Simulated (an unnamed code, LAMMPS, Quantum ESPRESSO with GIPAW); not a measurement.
# What 43Ca, 73Ge and 39K NMR sees in a model germanate glass

The model is a germanate glass of 30 atoms, Ge5Ca3K6O16, relaxed by DFT.

```xyz
30
Lattice="7.7309 -0.4637 0.1945 -0.4637 7.7511 0.4139 0.1945 0.4139 8.2947" Properties=species:S:1:pos:R:3 pbc="T T T"
Ge    5.3621    6.6444    4.8744
Ge    0.3340    0.9737    6.1865
Ge    1.0586    4.6536    3.0147
Ge    2.8521    3.0414    5.6965
Ge    3.2632    3.5074    8.5872
Ca    1.6543    6.1313    5.6439
Ca    5.0915    4.4129    2.9159
Ca    5.9870    2.8377    5.6317
K     1.9286    6.9806    0.7029
K     5.3143    1.0966    0.8322
K     3.4398    0.7284    3.3658
K     0.3591    1.1438    2.4615
K     5.2153    6.2365    7.8169
K     7.7171    4.0651    8.5020
O     7.2015    3.4379    2.8887
O     3.8079    6.8470    5.6912
O     1.5352    4.0329    4.6791
O     4.0891    3.0338    4.3824
O     4.0939    2.5197    7.0010
O     4.6758    3.7059    0.8192
O     6.1067    5.1194    5.3619
O     0.1830    7.1330    7.2778
O     2.3346    4.2635    7.1187
O     1.9093    1.4435    5.4612
O     5.2006    6.7707    3.1017
O     6.8543    0.3663    4.9840
O     2.5479    1.6306    1.1024
O     7.2738    1.7445    7.3254
O     2.1085    4.4208    1.5560
O     1.1570    6.3975    3.3600
```

Atoms are numbered through the whole cell, in this order.

| atom | surroundings | further | mean bond (Å) | bridge angle (°) |
| --- | --- | --- | --- | --- |
| Ge1 | Ge[4] | next 1 Ge | 1.797 | 129 |
| Ge2 | Ge[4] | next 2 Ge | 1.788 | 129 |
| Ge3 | Ge[4] | next 2 Ge | 1.804 | 146 |
| Ge4 | Ge[5] | next 3 Ge (a shared edge) | 1.886 | 118 |
| Ge5 | Ge[5] | next 2 Ge (a shared edge) | 1.912 | 115 |
| Ca6 | Ca[5] | - | 2.365 | - |
| Ca7 | Ca[5] | - | 2.387 | - |
| Ca8 | Ca[5] | - | 2.406 | - |
| K9 | K[4] | - | 2.669 | - |
| K10 | K[5] | - | 2.721 | - |
| K11 | K[6] | - | 2.703 | - |
| K12 | K[6] | - | 2.892 | - |
| K13 | K[5] | - | 2.801 | - |
| K14 | K[6] | - | 2.752 | - |

Estimate the calculated NMR parameters of the sites listed (PBE; shieldings by GIPAW, field gradients by a separate PAW run).

σ_iso holds no macroscopic shape term. C_Q is for 43Ca, 73Ge and 39K.

| atom | σ_iso (ppm) | span (ppm) | C_Q (MHz) | η_Q |
| --- | --- | --- | --- | --- |
| Ge1 | 1264 | 206 | -38.7 | 0.05 |
| Ge2 | 1279 | 323 | 41.9 | 0.72 |
| Ge3 | 1322 | 214 | 31.2 | 0.67 |
| Ge4 | 1432 | 258 | -29.1 | 0.42 |
| Ge5 | 1409 | 564 | -53.3 | 0.73 |
| Ca6 | 1031 | 130 | -1.96 | 0.87 |
| Ca7 | 1010 | 112 | -2.25 | 0.59 |
| Ca8 | 1047 | 146 | 4.77 | 0.68 |
| K9 | 1137.4 | 90.7 | 6.87 | 0.65 |
| K10 | 1138.7 | 92.5 | 6.02 | 0.18 |
| K11 | 1102.1 | 77.0 | 5.98 | 0.37 |
| K12 | 1156.1 | 93.0 | 6.17 | 0.86 |
| K13 | 1123.2 | 130.0 | 5.05 | 0.81 |
| K14 | 1134.6 | 45.9 | -2.43 | 0.98 |

Higher coordination shields Ge: the mean shift (read from the shieldings) drops by 132 ppm for each further neighbour. The 39K classes overlap, and bond length explains only part of their spread (correlation with the shift (read from the shieldings) -0.52 over 6 atoms). A cell this small, quenched at 20 K/ps, samples local units but gives no reliable shares of them. Strain and the lack of motion tend to raise the couplings of tetrahedral and modifier sites above measured ones. The response used a single k-point, (¼, ¼, ¼). In tests on three oxide cells of about 25 atoms that left errors of 1 to 3.5 ppm on Si and Al, under 1 ppm on B, Li and H and 5 to 12 ppm on O (r.m.s., against a shifted 2×2×2 mesh); other nuclei were not tested. Spans missed by up to 10 ppm on Si and Al and by tens of ppm on O, so none are given for anions.

Measured cost of this study's runs, whether or not they are used above (PBE, K6Ca3Ge5O16, 30 atoms), on shared hosts:

| program | run | k-mesh | cutoff | hardware | wall time |
| --- | --- | --- | --- | --- | --- |
| unnamed code | SCF and fields at the nuclei | 2×2×2 | 420 eV | 4 threads of Arm Neoverse V2 | 18 s |

Each time is that of one step. Some steps read the files of earlier runs, which need not all be listed here.

[Logs are printed without paths, hosts, clocks, repeated set-up lines and the standing remarks that a program may print on its own settings, such as how far it seeks lower states.]

[Hosts, paths, dates, database ids (printed as entryN), source tags and the programs' standing remarks are cut or masked in the printed files.]

[Where a shifted k mesh is named, it is that of the shielding runs; field gradients and relaxations by the unnamed code can have run on the unshifted mesh.]

[This study's Quantum ESPRESSO runs used a patched development version (8.0dev).]
